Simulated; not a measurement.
# Phonon-limited resistivity of AlAu in the L11 ordering, part 5 of 5

Each step names its level of theory.

So far, coupling constant λ: step 5 (resistivity: q 2×2×2, k 6×6×6, scattering 12×12×12) 0.567. Also resistivity at 300 K (μΩ cm): step 5 8.91.

The structure was built from a prototype and need not be the compound's stable phase.

### 9. Relaxing tightly for phonons (PBE, JTH PAW)

The cell is relaxed at this level, with tight thresholds.

This step: DFT PBE, scalar-relativistic, plane waves, JTH PAW (unnamed code).

Contents of input.yaml:

```yaml
crystal:
  lattice:
    - [3.8085384498, 1.5726681666, 1.5726681666]
    - [1.5726681666, 3.8085384498, 1.5726681666]
    - [1.5726681666, 1.5726681666, 3.8085384498]
  atoms:
    - { symbol: Al, position: [0.0, 0.0, 0.0] }
    - { symbol: Au, position: [0.5, 0.5, 0.5] }
kpoints:
  mp_grid: { grid: [12, 12, 12] }
hamiltonian:
  xc: pbe
  pseudopotentials: { kind: paw, source: jth }
scf:
  occupations: { method: methfessel_paxton, width: 0.2 }
output:
  forces: true
  stress: true
  eigenvalues: true
relax:
  adjacent_minimum: "off"
  f_tol: 0.001
  max_steps: 60
  cell: { stress_tol: 0.01 }
```

The run is started by

```
dft run input.yaml --threads 4 --pin off --max-ram 8192MiB --backend cpu --events-out ev --progress --plain --runs-dir out
```

Numbers of over 12 decimals in the logs are rounded to 6 here.

Output:

```text
[the first part of the log is left out]
  E_hartree    = 190.262059
  E_xc         = -111.348556
  E_vxc        = -127.741552  (∫ρ·V_xc dr)
  E_paw        = -10246.060766  (= ΣΔE_a)
  E_vpaw       = -155.748529  (= ΣTr[D̂ρ^β])
  E_aug_tail   = 0.000065  (compensation charges beyond the density's cutoff)
  E_ewald      = -917.087940
  E_smearing   = 0.000897  (= −TS)
  E_closure    = -0.000000  (closes the sum)
  Σ components = -11084.207645   (vs F -11084.207645, Δ=0.00e0)
[...]
--- Stress (GPa, compression-positive) ---
       -0.000000      -0.000003      -0.000003
       -0.000003      -0.000000      -0.000003
       -0.000003      -0.000003      -0.000000
  P = ⅓ Tr σ = -0.0000 GPa (-0.000 kbar)
--- Band table (eV; the first three rows and the last of 189) ---
[...]
--- Relaxed structure (4 steps of the walk, 4 accepted, 1 SCFs on fresh bases) ---
[...]
cell:  # Å, volume = 34.7646 Å³
    - [3.806852, 1.569718, 1.569718]
    - [1.569718, 3.806852, 1.569718]
    - [1.569718, 1.569718, 3.806852]
  atoms:
    - { symbol: Al, position: [0, 0, 0] }
    - { symbol: Au, position: [0.500000, 0.500000, 0.500000] }
```

Elapsed: 13 s, on 4 threads of Arm Neoverse V2, shared host; peak memory 0.49 GiB.

Step by step:

| step | energy less that of the first step (eV) | largest force component (eV/Å) | pressure (GPa) | volume (Å³) |
| --- | --- | --- | --- | --- |
| 1 | 0.0000 | 0.0000 | -0.05 | 34.76 |
| 2 | 0.0000 | 0.0000 | 0.02 | 34.75 |
| 3 | 0.0000 | 0.0000 | -0.01 | 34.77 |
| 4 | 0.0000 | 0.0000 | 0.00 | 34.76 |
| 5 | 0.0000 | 0.0000 | 0.00 | 34.76 |

The log counts 1 steps on a newly chosen plane-wave basis, not all of them marked here; energy and pressure can jump at such steps.

| conventional cell, symmetrised | before | after | change |
| --- | --- | --- | --- |
| a (Å) | 3.162 | 3.164 | +0.1 % |
| b (Å) | 3.162 | 3.164 | +0.1 % |
| c (Å) | 12.044 | 12.031 | -0.1 % |
| volume (Å³/atom) | 17.38 | 17.38 | +0.0 % |

The relaxed structure:

```xyz
2
Lattice="3.8069 1.5697 1.5697 1.5697 3.8069 1.5697 1.5697 1.5697 3.8069" Properties=species:S:1:pos:R:3 pbc="T T T"
Al    0.0000    0.0000    0.0000
Au    3.4731    3.4731    3.4731
```

Numbers from this step:

* pressure: -2.20e-8 GPa
* volume per atom: 17.38 Å³

The largest force is now zero by symmetry and the largest stress component 3.5e-6 GPa, small enough for phonons.

### 10. Resistivity: JTH PAW files, finite displacements, step 0.005 Å

Another set of potentials is tried, at its own relaxed cell, which can differ from that of the runs before.

Contents of input.yaml:

```yaml
crystal:
  lattice:
    - [3.806851586, 1.569717636, 1.569717636]
    - [1.569717636, 3.806851586, 1.569717636]
    - [1.569717636, 1.569717636, 3.806851586]
  atoms:
    - { symbol: Al, position: [0.0, 0.0, 0.0] }
    - { symbol: Au, position: [0.5, 0.5, 0.5] }
kpoints:
  mp_grid: { grid: [6, 6, 6] }
hamiltonian:
  xc: pbe
  pseudopotentials: { kind: paw, source: jth }
scf:
  occupations: { method: methfessel_paxton, width: 0.2 }
output:
  eigenvalues: true
phonons:
  method: fd
  supercell: [2, 2, 2]
  temperatures: { t_max: 1000, t_step: 50 }
  qpath:
    path:
      - [[0.0, 0.0, 0.0], [0.5, 0.5, 0.5], [0.79875872, 0.20124128, 0.5]]
      - [[0.5, -0.20124128, 0.20124128], [0.5, 0.0, 0.0], [0.0, 0.0, 0.0], [0.35062064, -0.35062064, 0.0]]
      - [[0.64937936, 0.0, 0.35062064], [0.5, 0.0, 0.5], [0.0, 0.0, 0.0]]
    npoints: 10
  electrical_resistivity:
    mesh: [12, 12, 12]
    temperatures: [20.0, 50.0, 77.0, 100.0, 150.0, 200.0, 300.0, 400.0, 600.0, 800.0]
  electron_occupations: "off"
  amplitude: 0.005
```

Output:

```text
Warning: <dir> the checks of this Al dataset prove no rule for summing its radial tables, as where they were carried onto another mesh than they were made on, and Gregory's rule is taken, under which a leading mesh point left out moves its sums only by what lay on the interval it spanned. That does not make them correct, and they differ from Quantum ESPRESSO's on this file; a re-export a fraction of a mesh step off can move them. hamiltonian.pseudopotentials.radial_quadrature: simpson_from_first_knot sums it by `pw.x`'s rule; on a PAW file no value gives `pw.x`'s numbers. What more to know: hamiltonian.pseudopotentials.radial_quadrature, in the input reference
Warning: <dir> the checks of this Au dataset prove no rule for summing its radial tables, as where they were carried onto another mesh than they were made on, and Gregory's rule is taken, under which a leading mesh point left out moves its sums only by what lay on the interval it spanned. That does not make them correct, and they differ from Quantum ESPRESSO's on this file; a re-export a fraction of a mesh step off can move them. hamiltonian.pseudopotentials.radial_quadrature: simpson_from_first_knot sums it by `pw.x`'s rule; on a PAW file no value gives `pw.x`'s numbers. What more to know: hamiltonian.pseudopotentials.radial_quadrature, in the input reference
[...]
Crystal: 16 atoms, lattice volume = 278.116 Å³
Basis set: ecut = 750 eV, 13001 PW (Γ), exchange–correlation on 160×160×160 points (8 copies of the dense FFT grid, shifted against one another)
Bands: 88, of which v1, the nominal top of the filled ones, is band 56 counted from 1 (55 counted from 0)
Symmetry: 96 space group operations
k-points: 6 of 27
[...]
SCF iter   1: F=—  HF=-88673.767988 eV  |F-HF|=—  |Δ(HF+E_count)|=         —  Δρ=7.37e-8  dr2=1.52e-11  ethr=2.23e-12  ⟨swp⟩=3.0  Hψ=1272  notcnv=0  defer=1
[...]
SCF iter   2: F=-88673.767988 eV  HF=-88673.767988 eV  |F-HF|=2.91e-11  |Δ(HF+E_count)|=  1.46e-11  S|Δr|=    0.00e0  Δρ=5.06e-8  dr2=6.39e-12  ethr=1.00e-12  ⟨swp⟩=5.3  Hψ=1302  notcnv=0
SCF 1 converged in 2 iterations: F = -88673.767988 eV  dr2 = 6.39e-12
[...]
Crystal: 2 atoms, lattice volume = 34.765 Å³
Basis set: ecut = 750 eV, 1589 PW (Γ), exchange–correlation on 80×80×80 points (8 copies of the dense FFT grid, shifted against one another)
Bands: 11, of which v1, the nominal top of the filled ones, is band 7 counted from 1 (6 counted from 0)
Symmetry: 12 space group operations
k-points: 32 of 216
[...]
SCF iter   3: F=-11084.220998 eV  HF=-11084.220998 eV  |F-HF|=1.35e-10  |Δ(HF+E_count)|=  5.64e-10  S|Δr|=    0.00e0  Δρ=1.05e-6  dr2=3.03e-10  ethr=1.43e-11  ⟨swp⟩=1.0  Hψ=1035  notcnv=0
SCF 2 converged in 3 iterations: F = -11084.220998 eV  dr2 = 3.03e-10
[...]
Symmetry: 2 space group operations
k-points: 10 of 27 (time reversal used)
[...]
SCF iter   9: F=-88673.767936 eV  HF=-88673.767936 eV  |F-HF|=1.46e-11  |Δ(HF+E_count)|=  1.46e-11  S|Δr|=    0.00e0  Δρ=3.09e-8  dr2=4.82e-12  ethr=1.00e-12  ⟨swp⟩=7.1  Hψ=4217  notcnv=0
SCF 3 converged in 9 iterations: F = -88673.767936 eV  dr2 = 4.82e-12
[...]
SCF iter   8: F=-88673.767936 eV  HF=-88673.767936 eV  |F-HF|=1.46e-11  |Δ(HF+E_count)|=    0.00e0  S|Δr|=    0.00e0  Δρ=6.78e-8  dr2=1.53e-11  ethr=1.00e-12  ⟨swp⟩=7.0  Hψ=4335  notcnv=0
SCF 4 converged in 8 iterations: F = -88673.767936 eV  dr2 = 1.53e-11
[...]
SCF iter   1: F=—  HF=-11085.459052 eV  |F-HF|=—  |Δ(HF+E_count)|=         —  Δρ=9.36e-2  dr2=4.88e0  ethr=3.10e-3  ⟨swp⟩=9.3  Hψ=3582  notcnv=0
[...]
SCF iter   9: F=-11084.220998 eV  HF=-11084.220998 eV  |F-HF|=1.46e-11  |Δ(HF+E_count)|=  2.51e-10  S|Δr|=    0.00e0  Δρ=1.57e-7  dr2=1.71e-11  ethr=1.79e-12  ⟨swp⟩=3.0  Hψ=858  notcnv=0
SCF 5 converged in 9 iterations: F = -11084.220998 eV  dr2 = 1.71e-11
[...]
SCF converged after 2 iterations
[...]
Free energy (F): -88673.767988 eV
[...]
Internal energy: -88673.767191 eV  (E = F + TS)
E sigma→0 (E₀):  -88673.767789 eV
Entropy (-TS):   -0.000797 eV (-0.050 meV/atom)
Fermi energy:    11.494886 eV
[...]
--- Band table (eV; the first three rows and the last of 6) ---
  k-point 0: bands = [... 52 lower, 10.7319, 10.7590, 10.7590, 10.7590, 10.7851, 10.7851, 10.7851, 13.9743, ... 28 higher]
  k-point 1: bands = [... 52 lower, 10.9030, 10.9030, 11.5161, 11.7853, 12.7537, 12.7537, 12.8704, 12.8704, ... 28 higher]
  k-point 2: bands = [... 52 lower, 10.4577, 10.8399, 11.1676, 11.1676, 11.4830, 11.4830, 12.4284, 13.6098, ... 28 higher]
  k-point 5: bands = [... 52 lower, 10.7193, 10.8603, 10.8603, 11.7081, 11.7081, 12.2448, 12.4579, 12.9615, ... 28 higher]
[...]
ASR residual: 8.000e-5 → 0.000e0 eV/Å²; symmetrization residual: 2.715e-5 eV/Å²
  largest component of a force at the reference: 1.1e-28 eV/Å
  ASR residual per site (eV/Å²): 3.68e-5 8.00e-5
  Γ frequencies (cm⁻¹): 0.00 0.00 0.00 142.90 142.90 234.96
[...]
--- Electrical resistivity: potentials and phonons of a 2×2×2 supercell ---
[...]
at the Fermi level of each mesh (of a tensor a third of its trace):
[...]
12×12×12                     0.3570              8.6519    0.5637    0.5658          10.935
          6×6×6                     0.3301              8.0953    0.5322    0.5530          11.019
          3×3×3                     1.0295              6.7459    1.0689    1.5207           9.136
  resistivity on the deck's mesh, µΩ·cm:
[...]
20.00     9.6840e-2              no     9.6840e-2     9.6840e-2     9.6840e-2       1.3750e-1         9.8490e-2
     50.00     8.1347e-1              no     8.1347e-1     8.1347e-1     8.1347e-1       8.8594e-1         7.5937e-1
     77.00      1.6245e0              no      1.6245e0      1.6245e0      1.6245e0        1.7152e0          1.5398e0
    100.00      2.3740e0              no      2.3740e0      2.3740e0      2.3740e0        2.4704e0          2.2814e0
    150.00      4.0232e0              no      4.0232e0      4.0232e0      4.0232e0        4.1262e0          3.9326e0
    200.00      5.6368e0              no      5.6368e0      5.6368e0      5.6368e0        5.7532e0          5.5492e0
    300.00      8.7802e0              no      8.7802e0      8.7802e0      8.7802e0        8.9384e0          8.6892e0
    400.00      1.1874e1              no      1.1874e1      1.1874e1      1.1874e1        1.2081e1          1.1772e1
    600.00      1.8029e1              no      1.8029e1      1.8029e1      1.8029e1        1.8339e1          1.7895e1
    800.00      2.4207e1              no      2.4207e1      2.4207e1      2.4207e1        2.4623e1          2.4033e1
[...]
vibrations of 8 cells: unjudged by the run; compare a larger repeat
[...]
```

It took 58 s on 4 threads; peak memory 1.7 GiB; 3.7 min of CPU time.

This step gave:

- zero point energy: 0.04936 eV/cell
- highest frequency, solved or plainly interpolated: 276.4 cm⁻¹
- Debye temperature (second moment): 286 K
- resistivity at 300 K: 8.78 μΩ cm, mean of the axes
- coupling constant λ: 0.5637
- density of states at the Fermi level: 0.357 states/eV a spin and cell
- log mean phonon energy ħω_log: 10.94 meV
- transport coupling constant λ_tr: 0.5658, 0.5658, 0.5658 (xx, yy, zz)
- Drude plasma energy: 8.652, 8.652, 8.652 eV (xx, yy, zz)
- resistivity times mean free path: 7.937, 7.937, 7.937 × 10⁻¹⁶ Ω m² (xx, yy, zz)
- second-moment phonon energy ħω₂: 16.81 meV, from the broadened α²F curve
- coupling λ by branch: 0.148, 0.127, 0.0643, 0.0493, 0.14, 0.0357 (branches by rank of frequency)

The Eliashberg function α²F has structure finer than the step of the table below, so its rows give means over 1 meV, whole bins alone (the curve runs from 0.134 to 34.1 meV). Peaks (meV: height): α²F 7.1: 0.397, 25.8: 0.581, 31.5: 0.299; α²F tr 7.1: 0.460, 19.9: 0.235, 25.8: 0.48, 31.5: 0.264.

Eliashberg function α²F against phonon energy; means over each step:

| phonon energy (meV) | α²F | α²F tr |
| --- | --- | --- |
| 1 | 3.9e-4 | 1.7e-4 |
| 2 | 0.00642 | 0.00343 |
| 3 | 0.0191 | 0.0145 |
| 4 | 0.0406 | 0.0387 |
| 5 | 0.0845 | 0.0950 |
| 6 | 0.212 | 0.252 |
| 7 | 0.340 | 0.389 |
| 8 | 0.199 | 0.209 |
| 9 | 0.102 | 0.124 |
| 10 | 0.0823 | 0.0976 |
| 11 | 0.0457 | 0.0515 |
| 12 | 0.00807 | 0.00919 |
| 13 | 0 | 0 |
| 14 | 0 | 0 |
| 15 | 0 | 0 |
| 16 | 0 | 0 |
| 17 | 0 | 0 |
| 18 | 0.0162 | 0.0139 |
| 19 | 0.0935 | 0.0934 |
| 20 | 0.206 | 0.204 |
| 21 | 0.169 | 0.147 |
| 22 | 0.169 | 0.141 |
| 23 | 0.183 | 0.153 |
| 24 | 0.189 | 0.157 |
| 25 | 0.383 | 0.312 |
| 26 | 0.555 | 0.454 |
| 27 | 0.272 | 0.214 |
| 28 | 0.00163 | 0.00133 |
| 29 | 0.00386 | 0.00318 |
| 30 | 0.0413 | 0.0377 |
| 31 | 0.209 | 0.196 |
| 32 | 0.227 | 0.178 |
| 33 | 0.0662 | 0.0469 |

The crystal's axes are tilted against x, y and z, so components by x, y and z mix them. By its own test the run is not converged in the mesh. λ = 0.564 and 8.78 μΩ cm at 300 K, against 0.567 and 8.91 in the run with q 2×2×2, k 6×6×6, scattering 12×12×12 (-0.5 % and -1.5 %). The run's own test puts 26 % between its two finest meshes on the component of the resistivity at 300 K that moves most, more than that change; on the next coarser mesh the mean ρ changes by -0.6 % between the two runs, against -1.5 % on the finest.

### 11. Outcome

| Item | Value |
| --- | --- |
| run | PBE, q 2×2×2, k 6×6×6, scattering 12×12×12 |
| coupling constant λ | 0.567 |
| log mean phonon energy ħω_log | 10.9 meV |
| states at the Fermi level | 0.358 states/eV/spin/cell |
| resistivity at 300 K, principal values | 7.38, 9.68, 9.68 μΩ cm |
| Drude plasma energy | 8.62 eV |
| resistivity times mean free path | 7.96 × 10⁻¹⁶ Ω m² |
| change between its two finest scattering meshes | λ 6 %, resistivity at 300 K 25 % |
| time of that run | 47 s |
| mean coupling λ at the supercell's wavevectors, RPBE, k 10×10×10, width 0.298 eV | 0.371; 0.440 on the denser mesh 12×12×12 |

**Reading.** On the last rung that gave a resistivity at the base settings (q 2×2×2, k 6×6×6, scattering 12×12×12), AlAu in the L11 ordering has λ = 0.57 and a phonon-limited resistivity of 8.91 μΩ cm at 300 K. Couplings at a small supercell's wavevectors rest on few pairs of levels; they show trends and are no converged coupling constant. The coupling constant from the curve is λ = 0.57; modes below 8.38 meV give half. The coupling is moderate (λ = 0.57), so phonons raise the electrons' mass at the Fermi surface by about 57 %. Values of ρ(T) under 50 K rest on the softest modes, mostly interpolated ones, and are the least sure of the table. The high-temperature form ρ = 2π k_B T λ_tr/(ħ ε₀ ω_p²) gives 9.26 μΩ cm along x at 300 K, against 8.91 from the Boltzmann equation. The three lowest branches give 60 % of λ. By the run's own test, which takes the component that moves most, the resistivity at 300 K moves by 25 % between its two finest scattering meshes, so it is not converged. In the run quoted no mode is imaginary at the wavevectors of the 2×2×2 mesh; wavevectors off that mesh are interpolated. On the same meshes, JTH PAW files, finite displacements, step 0.005 Å moves λ from 0.567 to 0.564 and the resistivity at 300 K from 8.91 to 8.78 μΩ cm. Only scattering by harmonic phonons counts; impurities, grain boundaries and thermal expansion are left out. Spin–orbit coupling, left out here, matters for Au. The crystal's axes are tilted against x, y and z, so components by x, y and z (plasma energy, λ_tr, Hall coefficient) mix them and can look isotropic. The structure was built by hand as an ordered model, and its stability against other phases was not tested.

[Logs are printed without paths, hosts, clocks, repeated set-up lines and the standing remarks that a program may print on its own settings, such as how far it seeks lower states.]

[Hosts, paths, dates, database ids (printed as entryN), source tags and the programs' standing remarks are cut or masked in the printed files.]
